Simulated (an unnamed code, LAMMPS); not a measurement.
# Glassy 75Sc2O3-25SiO2 (mol %) (72 atoms) in motion, part 2 of 3

Wanted: a short trajectory of glassy 75Sc2O3-25SiO2 (mol %) (72 atoms) with its pair distributions.

unnamed code; Kohn-Sham DFT, r2SCAN, PAW (set soft_2), plane waves.

The cell: 24 Sc, 4 Si and 44 O. The quench rate of 20 K/ps is many orders above laboratory rates. The starting topology of bonds comes from the classical model. Sampling is at Γ alone, for a cell whose shortest periodic width is 10 Å.

So far. Step 3 (Single point at the start): Neighbours are counted within 2.76 Å (O-Sc), 2.08 Å (O-Si).

### 4. Dynamics started at 300 K

Without a thermostat the total energy must stay constant, which tests forces and time step. The time step is 1.0 fs.

input.yaml reads:

```yaml
crystal:
  lattice:
    - [9.74808, 0.0, 0.0]
    - [0.0, 9.74808, 0.0]
    - [0.0, 0.0, 9.74808]
  atoms:
    [... the 72 atom lines of step 3 ...]
kpoints:
  mp_grid: { grid: [1, 1, 1] }
hamiltonian:
  xc: r2scan
scf:
  occupations: { method: fixed }
output:
  forces: true
md:
  timestep: 1.0
  n_steps: 160
  ensemble: nve
  temperature: 300
  initial_velocities: maxwell_boltzmann
  seed: 2845
```

Launch:

```bash
$ dft run input.yaml --threads 4 --pin off --max-ram 8192MiB --backend cpu --events-out ev --progress --plain --runs-dir out
```

Numbers of over 12 decimals in the logs are rounded to 6 here.

The log of the run:

```text
Warning: md: disabling space-group detection — thermal motion breaks the input geometry's symmetry, so no spatial operation reduces the k-mesh or symmetrises the density; time reversal is kept, so that k and −k are solved as one point where they differ and the mesh holds both, and exact exchange and, on two spinor components, a DFT+U term hold to it where the run has them: [...]
[...]
Crystal: 72 atoms, lattice volume = 926.312 Å³
Basis set: ecut = 500 eV, 23583 PW (Γ), exchange–correlation on 288×288×288 points (64 copies of the dense FFT grid, shifted against one another)
Bands: 344, of which v1, the nominal top of the filled ones, is band 272 counted from 1 (271 counted from 0)
Symmetry: 1 space group operations
k-points: 1
[...]
SCF iter   1: F=—  HF=-79083.954525 eV  |F-HF|=—  |Δ(HF+E_count)|=         —  Δρ=1.61e-2  dr2=2.87e0  dr2_τ=4.01e0  ethr=1.77e-3  ⟨swp⟩=4.0  Hψ=979  notcnv=0  defer=69
[...]
SCF iter  10: F=-79085.194947 eV  HF=-79085.194947 eV  |F-HF|=1.38e-9  |Δ(HF+E_count)|=   4.01e-8  Δρ=1.92e-6  dr2=3.24e-8  dr2_τ=4.43e-9  ethr=1.32e-11  ⟨swp⟩=2.0  Hψ=1038  notcnv=0
SCF 1 converged in 10 iterations: F = -79085.194947 eV  dr2 = 3.24e-8
[...]
md step     0: t =     0.00 fs  T =   300.0 K  F+E_penalty+E_count = -79085.19494683 eV  E_kin = 2.753238 eV  conserved = -79082.44170886 eV  (10 SCF iters)
[...]
md step     1: t =     1.00 fs  T =   305.0 K  F+E_penalty+E_count = -79085.24068297 eV  E_kin = 2.798730 eV  conserved = -79082.44195283 eV  (8 SCF iters)
[...]
md step     2: t =     2.00 fs  T =   312.2 K  F+E_penalty+E_count = -79085.30794341 eV  E_kin = 2.865586 eV  conserved = -79082.44235732 eV  (8 SCF iters)
md step     3: t =     3.00 fs  T =   321.2 K  F+E_penalty+E_count = -79085.39043142 eV  E_kin = 2.947578 eV  conserved = -79082.44285301 eV  (8 SCF iters)
md step     4: t =     4.00 fs  T =   330.9 K  F+E_penalty+E_count = -79085.48032229 eV  E_kin = 3.036954 eV  conserved = -79082.44336818 eV  (8 SCF iters)
md step     5: t =     5.00 fs  T =   340.6 K  F+E_penalty+E_count = -79085.56938869 eV  E_kin = 3.125549 eV  conserved = -79082.44383940 eV  (4 SCF iters)
md step     6: t =     6.00 fs  T =   349.3 K  F+E_penalty+E_count = -79085.65000795 eV  E_kin = 3.205790 eV  conserved = -79082.44421793 eV  (3 SCF iters)
md step     7: t =     7.00 fs  T =   356.5 K  F+E_penalty+E_count = -79085.71594320 eV  E_kin = 3.271470 eV  conserved = -79082.44447370 eV  (3 SCF iters)
md step     8: t =     8.00 fs  T =   361.6 K  F+E_penalty+E_count = -79085.76286204 eV  E_kin = 3.318267 eV  conserved = -79082.44459462 eV  (3 SCF iters)
md step     9: t =     9.00 fs  T =   364.4 K  F+E_penalty+E_count = -79085.78859800 eV  E_kin = 3.344019 eV  conserved = -79082.44457862 eV  (3 SCF iters)
md step    10: t =    10.00 fs  T =   364.9 K  F+E_penalty+E_count = -79085.79318196 eV  E_kin = 3.348748 eV  conserved = -79082.44443362 eV  (9 SCF iters)
md step    11: t =    11.00 fs  T =   363.3 K  F+E_penalty+E_count = -79085.77868418 eV  E_kin = 3.334504 eV  conserved = -79082.44418013 eV  (4 SCF iters)
md step    12: t =    12.00 fs  T =   360.1 K  F+E_penalty+E_count = -79085.74890815 eV  E_kin = 3.305061 eV  conserved = -79082.44384667 eV  (3 SCF iters)
md step    13: t =    13.00 fs  T =   355.8 K  F+E_penalty+E_count = -79085.70897324 eV  E_kin = 3.265508 eV  conserved = -79082.44346514 eV  (3 SCF iters)
md step    14: t =    14.00 fs  T =   351.1 K  F+E_penalty+E_count = -79085.66482873 eV  E_kin = 3.221760 eV  conserved = -79082.44306878 eV  (3 SCF iters)
md step    15: t =    15.00 fs  T =   346.5 K  F+E_penalty+E_count = -79085.62272861 eV  E_kin = 3.180041 eV  conserved = -79082.44268805 eV  (3 SCF iters)
md step    16: t =    16.00 fs  T =   342.8 K  F+E_penalty+E_count = -79085.58870627 eV  E_kin = 3.146355 eV  conserved = -79082.44235170 eV  (3 SCF iters)
md step    17: t =    17.00 fs  T =   340.6 K  F+E_penalty+E_count = -79085.56807867 eV  E_kin = 3.125990 eV  conserved = -79082.44208883 eV  (3 SCF iters)
md step    18: t =    18.00 fs  T =   340.3 K  F+E_penalty+E_count = -79085.56500594 eV  E_kin = 3.123082 eV  conserved = -79082.44192431 eV  (2 SCF iters)
md step    19: t =    19.00 fs  T =   342.2 K  F+E_penalty+E_count = -79085.58212563 eV  E_kin = 3.140252 eV  conserved = -79082.44187407 eV  (3 SCF iters)
md step    20: t =    20.00 fs  T =   346.3 K  F+E_penalty+E_count = -79085.62027269 eV  E_kin = 3.178326 eV  conserved = -79082.44194689 eV  (8 SCF iters)
md step    21: t =    21.00 fs  T =   352.6 K  F+E_penalty+E_count = -79085.67829580 eV  E_kin = 3.236146 eV  conserved = -79082.44214974 eV  (3 SCF iters)
md step    22: t =    22.00 fs  T =   360.7 K  F+E_penalty+E_count = -79085.75298912 eV  E_kin = 3.310509 eV  conserved = -79082.44248049 eV  (3 SCF iters)
md step    23: t =    23.00 fs  T =   370.1 K  F+E_penalty+E_count = -79085.83916234 eV  E_kin = 3.396240 eV  conserved = -79082.44292254 eV  (3 SCF iters)
[...]
md step   153: t =   153.00 fs  T =   350.3 K  F+E_penalty+E_count = -79085.65869089 eV  E_kin = 3.215131 eV  conserved = -79082.44355958 eV  (3 SCF iters)
md step   154: t =   154.00 fs  T =   350.3 K  F+E_penalty+E_count = -79085.65863984 eV  E_kin = 3.214967 eV  conserved = -79082.44367237 eV  (3 SCF iters)
md step   155: t =   155.00 fs  T =   349.9 K  F+E_penalty+E_count = -79085.65534200 eV  E_kin = 3.211595 eV  conserved = -79082.44374737 eV  (3 SCF iters)
md step   156: t =   156.00 fs  T =   349.1 K  F+E_penalty+E_count = -79085.64752729 eV  E_kin = 3.203759 eV  conserved = -79082.44376844 eV  (3 SCF iters)
md step   157: t =   157.00 fs  T =   347.7 K  F+E_penalty+E_count = -79085.63473506 eV  E_kin = 3.191008 eV  conserved = -79082.44372714 eV  (2 SCF iters)
md step   158: t =   158.00 fs  T =   345.8 K  F+E_penalty+E_count = -79085.61741462 eV  E_kin = 3.173785 eV  conserved = -79082.44362926 eV  (4 SCF iters)
md step   159: t =   159.00 fs  T =   343.6 K  F+E_penalty+E_count = -79085.59687224 eV  E_kin = 3.153380 eV  conserved = -79082.44349244 eV  (3 SCF iters)
[...]
md step   160: t =   160.00 fs  T =   341.2 K  F+E_penalty+E_count = -79085.57504096 eV  E_kin = 3.131702 eV  conserved = -79082.44333895 eV  (8 SCF iters)
[...]
SCF iter   2: F=-79085.575041 eV  HF=-79085.575041 eV  |F-HF|=9.90e-10  |Δ(HF+E_count)|=   6.24e-9  Δρ=7.60e-7  dr2=5.63e-9  dr2_τ=1.94e-9  ethr=8.27e-12  ⟨swp⟩=3.0  Hψ=796  notcnv=0
SCF 162 converged in 2 iterations: F = -79085.575041 eV  dr2 = 5.63e-9
SCF converged after 2 iterations
Free energy (F): -79085.575041 eV
[...]
Internal energy: -79085.575041 eV  (E = F + TS)
E sigma→0 (E₀):  -79085.575041 eV
Fermi energy:    6.481552 eV
[...]
--- Forces (eV/Å), atoms counted from 1 ---
  atom   1  Sc    -0.18036894     0.19665152     1.05105914
  atom   2  Sc    -0.75678508    -1.13030794     0.44359714
  atom   3  Sc    -0.03451150     0.34812550    -0.24149661
  atom   4  Sc     0.69225829    -0.10350317    -0.52702996
  atom   5  Sc     0.97640242     0.75719639     0.65202373
  atom   6  Sc    -0.01481110    -0.58497788     0.94769834
  atom   7  Sc    -0.86794049     0.53288283     0.27464268
  atom   8  Sc    -0.71504278    -0.74949167     0.64231845
  atom   9  Sc    -1.56656601    -0.25167359    -0.14194983
  atom  10  Sc     0.45912142    -0.54445829     0.06011083
  atom  11  Sc     0.38772448    -0.28015902     0.75822280
  atom  12  Sc    -0.90769841     0.26047040     0.25962028
  atom  13  Sc    -0.12364329    -0.46758829    -1.64831446
  atom  14  Sc     1.05900102    -0.24306486    -0.00657586
[...]
atom  71  O      0.23689129     0.11053275    -0.47001721
  atom  72  O     -1.04426834     1.22505347    -0.85929324
  max |Σ_I F_I| component: 7.21e-5 eV/Å
--- MD trajectory: 160 steps, t = 0.0 → 160.0 fs ---
  final state: T = 341.2 K   F+E_penalty+E_count = -79085.57504096 eV   E_kin = 3.131702 eV
  conserved energy: peak-to-peak 4.182e-3 eV (5.808e-5 eV/atom) over 160.0 fs
```

Wall time 29 min (4 threads of Arm Neoverse V2, shared host); peak memory 2.6 GiB; 1.9 h of CPU time.

The program notes that it switched symmetry off.

The trajectory, sampled:

| time (fs) | T (K) | potential (meV/atom) | conserved (meV/atom) |
| --- | --- | --- | --- |
| 0.0 | 300 | 0.0 | 0.00 |
| 11.0 | 363 | -8.1 | -0.03 |
| 21.0 | 353 | -6.7 | -0.01 |
| 32.0 | 381 | -10.3 | -0.04 |
| 43.0 | 355 | -7.0 | -0.02 |
| 53.0 | 377 | -9.8 | -0.02 |
| 64.0 | 396 | -12.3 | -0.03 |
| 75.0 | 419 | -15.2 | -0.03 |
| 85.0 | 364 | -8.2 | -0.02 |
| 96.0 | 344 | -5.6 | -0.01 |
| 107.0 | 376 | -9.7 | -0.03 |
| 117.0 | 363 | -8.0 | -0.03 |
| 128.0 | 367 | -8.5 | -0.02 |
| 139.0 | 379 | -10.1 | -0.03 |
| 149.0 | 351 | -6.6 | -0.02 |
| 160.0 | 341 | -5.3 | -0.02 |

Mean square displacement from the first frame to the last: Sc 0.071 Å², Si 0.021 Å², O 0.062 Å².

Mean square displacement against time lag:

| time lag (fs) | O (Å²) | Sc (Å²) | Si (Å²) |
| --- | --- | --- | --- |
| 1.0 | 5.2e-5 | 2.2e-5 | 4.4e-5 |
| 4.0 | 8.2e-4 | 3.6e-4 | 7.0e-4 |
| 7.0 | 0.00245 | 0.00109 | 0.00205 |
| 10.0 | 0.00482 | 0.00219 | 0.00393 |
| 17.0 | 0.0122 | 0.00609 | 0.00910 |
| 20.0 | 0.0157 | 0.00822 | 0.0112 |
| 24.0 | 0.0204 | 0.0114 | 0.0137 |
| 27.0 | 0.0236 | 0.0140 | 0.0154 |
| 30.0 | 0.0267 | 0.0167 | 0.0170 |
| 33.0 | 0.0296 | 0.0194 | 0.0187 |
| 37.0 | 0.0330 | 0.0232 | 0.0209 |
| 43.0 | 0.0375 | 0.0289 | 0.0247 |
| 47.0 | 0.0401 | 0.0327 | 0.0273 |
| 50.0 | 0.0418 | 0.0354 | 0.0290 |
| 53.0 | 0.0434 | 0.0382 | 0.0305 |
| 56.0 | 0.0448 | 0.0408 | 0.0317 |
| 60.0 | 0.0464 | 0.0443 | 0.0328 |
| 63.0 | 0.0474 | 0.0469 | 0.0333 |
| 70.0 | 0.0494 | 0.0525 | 0.0343 |
| 73.0 | 0.0502 | 0.0549 | 0.0347 |
| 76.0 | 0.0510 | 0.0571 | 0.0353 |
| 80.0 | 0.0521 | 0.0600 | 0.0362 |

Over the second half of 160 fs the temperature averages 363 K with swings of 17 K r.m.s. The conserved energy stays within 0.058 meV/atom, peak to peak. From first frame to last Sc has the largest mean square displacement, 0.071 Å² at the end; the farthest move is 0.57 Å. The mean temperature of 363 K lies well off the 300 K of the input: without a thermostat, the energy that the start releases heats the cell. The count of bonds goes from 149 in the first frame to 151 in the last, by one set of cutoffs: 1 pairs passed out of them and 3 came within. The run spans 0.16 ps, too short for its means to be equilibrium values.

### 5. Distances and neighbours late in the run

The g(r) is a mean over the second half; what follows it is taken at the last frame.

Bonds before and after, by the cutoffs listed below:

| pair | bonds before | bonds after | mean before (Å) | mean after (Å) | spread before (Å) | spread after (Å) |
| --- | --- | --- | --- | --- | --- | --- |
| O-Sc | 133 | 135 | 2.162 | 2.166 | 0.185 | 0.191 |
| O-Si | 16 | 16 | 1.615 | 1.640 | 0.038 | 0.034 |

Density 3.40 g/cm³, 12.87 Å³ an atom.

Mean of 15 frames. g(r), total and by pair (bins of 0.2 Å):

| r (Å) | total | O-O | O-Sc | O-Si | Sc-Sc | Sc-Si | Si-Si |
| --- | --- | --- | --- | --- | --- | --- | --- |
| 1.50 | 0.15 | 0.00 | 0.00 | 2.14 | 0.00 | 0.00 | 0.00 |
| 1.70 | 0.70 | 0.00 | 0.00 | 10.33 | 0.00 | 0.00 | 0.00 |
| 1.90 | 0.86 | 0.00 | 2.11 | 0.00 | 0.00 | 0.00 | 0.00 |
| 2.10 | 2.23 | 0.00 | 5.48 | 0.00 | 0.00 | 0.00 | 0.00 |
| 2.30 | 0.79 | 0.00 | 1.94 | 0.00 | 0.00 | 0.00 | 0.00 |
| 2.50 | 0.39 | 0.52 | 0.49 | 0.00 | 0.00 | 0.00 | 0.00 |
| 2.70 | 0.98 | 2.40 | 0.17 | 0.00 | 0.00 | 0.38 | 0.00 |
| 2.90 | 0.89 | 2.07 | 0.11 | 0.00 | 0.46 | 0.42 | 2.08 |
| 3.10 | 1.12 | 1.96 | 0.20 | 0.35 | 2.13 | 1.17 | 2.94 |
| 3.30 | 1.17 | 1.70 | 0.36 | 0.94 | 1.82 | 3.40 | 0.00 |
| 3.50 | 0.98 | 0.91 | 0.56 | 1.40 | 2.17 | 1.96 | 0.00 |
| 3.70 | 1.10 | 0.56 | 1.08 | 1.56 | 2.55 | 1.68 | 1.52 |
| 3.90 | 1.04 | 0.55 | 1.24 | 1.89 | 1.58 | 0.55 | 1.61 |
| 4.10 | 0.97 | 0.76 | 1.19 | 1.52 | 0.68 | 0.41 | 0.54 |
| 4.30 | 1.02 | 0.80 | 1.35 | 0.92 | 0.49 | 0.97 | 4.64 |
| 4.50 | 1.03 | 0.67 | 1.44 | 1.34 | 0.61 | 0.80 | 0.92 |
| 4.70 | 1.02 | 0.81 | 1.38 | 0.84 | 0.48 | 1.02 | 1.09 |

Bonds by pair of elements; cutoffs follow the first minimum of g(r), held within bounds set by covalent radii, and pairs that aren't listed don't count as bonded:

| pair A-B | cutoff (Å) | bonds | mean length (Å) | spread (Å) | shortest (Å) | B about A | A about B |
| --- | --- | --- | --- | --- | --- | --- | --- |
| O-Sc | 2.93 | 135 | 2.17 | 0.191 | 1.85 | 3.07 | 5.62 |
| O-Si | 2.12 | 16 | 1.64 | 0.034 | 1.60 | 0.364 | 4 |

How many atoms have how many bonded neighbours:

| element | mean | 2 | 3 | 4 | 5 | 6 | 7 |
| --- | --- | --- | --- | --- | --- | --- | --- |
| O | 3.43 | 1 | 23 | 20 | 0 | 0 | 0 |
| Sc | 5.62 | 0 | 0 | 0 | 10 | 13 | 1 |
| Si | 4 | 0 | 0 | 4 | 0 | 0 | 0 |

Bond angles, per cent of each kind in bins of 5°:

| angle (°) | O-Sc-O | Sc-O-Sc | Sc-O-Si | O-Si-O |
| --- | --- | --- | --- | --- |
| 60–65 | 0.6 | 0.0 | 0.0 | 0.0 |
| 65–70 | 1.6 | 0.0 | 0.0 | 0.0 |
| 70–75 | 7.0 | 1.3 | 0.0 | 0.0 |
| 75–80 | 10.1 | 0.6 | 0.0 | 0.0 |
| 80–85 | 11.7 | 1.9 | 0.0 | 0.0 |
| 85–90 | 10.4 | 7.5 | 10.0 | 0.0 |
| 90–95 | 8.2 | 13.8 | 3.3 | 0.0 |
| 95–100 | 8.2 | 12.6 | 3.3 | 4.2 |
| 100–105 | 7.3 | 9.4 | 3.3 | 8.3 |
| 105–110 | 5.7 | 6.9 | 0.0 | 58.3 |
| 110–115 | 4.4 | 6.9 | 6.7 | 16.7 |
| 115–120 | 2.5 | 7.5 | 6.7 | 8.3 |
| 120–125 | 0.6 | 5.0 | 23.3 | 4.2 |
| 125–130 | 1.3 | 8.8 | 10.0 | 0.0 |
| 130–135 | 0.9 | 8.2 | 16.7 | 0.0 |
| 135–140 | 0.9 | 3.1 | 6.7 | 0.0 |
| 140–145 | 2.2 | 3.8 | 6.7 | 0.0 |
| 145–150 | 2.2 | 0.6 | 0.0 | 0.0 |
| 150–155 | 3.2 | 1.9 | 3.3 | 0.0 |
| 155–160 | 3.5 | 0.0 | 0.0 | 0.0 |
| 160–165 | 2.5 | 0.0 | 0.0 | 0.0 |
| 165–170 | 2.2 | 0.0 | 0.0 | 0.0 |
| 170–175 | 1.6 | 0.0 | 0.0 | 0.0 |
| 175–180 | 0.9 | 0.0 | 0.0 | 0.0 |

Bond angles (no mean is given where the spread exceeds 20°):

| angle | count | mean (°) | spread (°) |
| --- | --- | --- | --- |
| O-Sc-O | 316 | - | - |
| Sc-O-Sc | 159 | 110 | 18.2 |
| Sc-O-Si | 30 | 121 | 17.2 |
| O-Si-O | 24 | 109 | 5 |
| Si-O-Si | 1 | 131 | 0 |

Bond length by coordination (bonds to H left out):

| element | coordination | atoms | mean bond length (Å) |
| --- | --- | --- | --- |
| O | 2 | 1 | 1.63 |
| O | 3 | 23 | 2.03 |
| O | 4 | 20 | 2.19 |
| Sc | 5 | 10 | 2.12 |
| Sc | 6 | 13 | 2.18 |
| Sc | 7 | 1 | 2.29 |

First main peaks of g(r), for some of the pairs, lie near 2.7 Å (O-O), 2.1 Å (O-Sc), 1.6 Å (O-Si) and 3.4 Å (Sc-Si). By these cutoffs 52 % of O atoms have 3, 54 % of Sc atoms have 6 and all Si atoms have 4 bonded neighbours.

(Part 2 of 3 ends here.)

[Logs are printed without paths, hosts, clocks, repeated set-up lines and the standing remarks that a program may print on its own settings, such as how far it seeks lower states.]

[Hosts, paths, dates, database ids (printed as entryN), source tags and the programs' standing remarks are cut or masked in the printed files.]
